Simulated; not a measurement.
Computed results, one entry a study.

```
Surface bands of Ta(110), 13 layers
1.0
     2.34052   -1.65500    0.00000
     2.34052    1.65500    0.00000
     0.00000    0.00000   46.08628
Ta
13
Direct
  0.00000 0.00000 0.19642
  0.50000 0.50000 0.24535
  0.00000 0.00000 0.29644
  0.50000 0.50000 0.34764
  0.00000 0.00000 0.39843
  0.50000 0.50000 0.44921
  0.00000 0.00000 0.50000
  0.50000 0.50000 0.55079
  0.00000 0.00000 0.60157
  0.50000 0.50000 0.65236
  0.00000 0.00000 0.70356
  0.50000 0.50000 0.75465
  0.00000 0.00000 0.80358
# method: plane-wave DFT, PBE, built-in PAW (and 1 further level or step)
# program: unnamed code
# settings of one run: cutoff 420 eV, 14×14×1 k-mesh, Fermi-Dirac occupations, smearing width 0.05 eV, surface Ta(110), 13 layers, PAW set soft 2
# cost: 5 runs, 89 min in all on 4 threads of Arm Neoverse V1, shared host (the runs of this entry)
# notes: The program’s warnings: xc potential rough in thin density. The slab has an inversion centre, so with spin-orbit coupling every level stays doubly degenerate, and a Rashba splitting of one face can’t be read off as a split pair. The in-plane lattice is held at a typed value, so part of the relaxation answers the strain against the functional’s own lattice constant. Image-potential states are missing at this level, since the potential falls off too fast in the vacuum.
# work function: 4.75 eV
# surface-weighted level nearest the Fermi level at the zone centre: -0.436 eV
# surface-weighted level nearest the Fermi level at [0.5,0,0]: -1.36 eV
```

[Logs are printed without paths, hosts, clocks, repeated set-up lines and the standing remarks that a program may print on its own settings, such as how far it seeks lower states.]

[Hosts, paths, dates, database ids (printed as entryN), source tags and the programs' standing remarks are cut or masked in the printed files.]

[Maps of the electrostatic potential energy from the program leave out the sawtooth potential of an applied field or a dipole correction, so their vacuum need not be flat; planar profiles and work functions include it.]
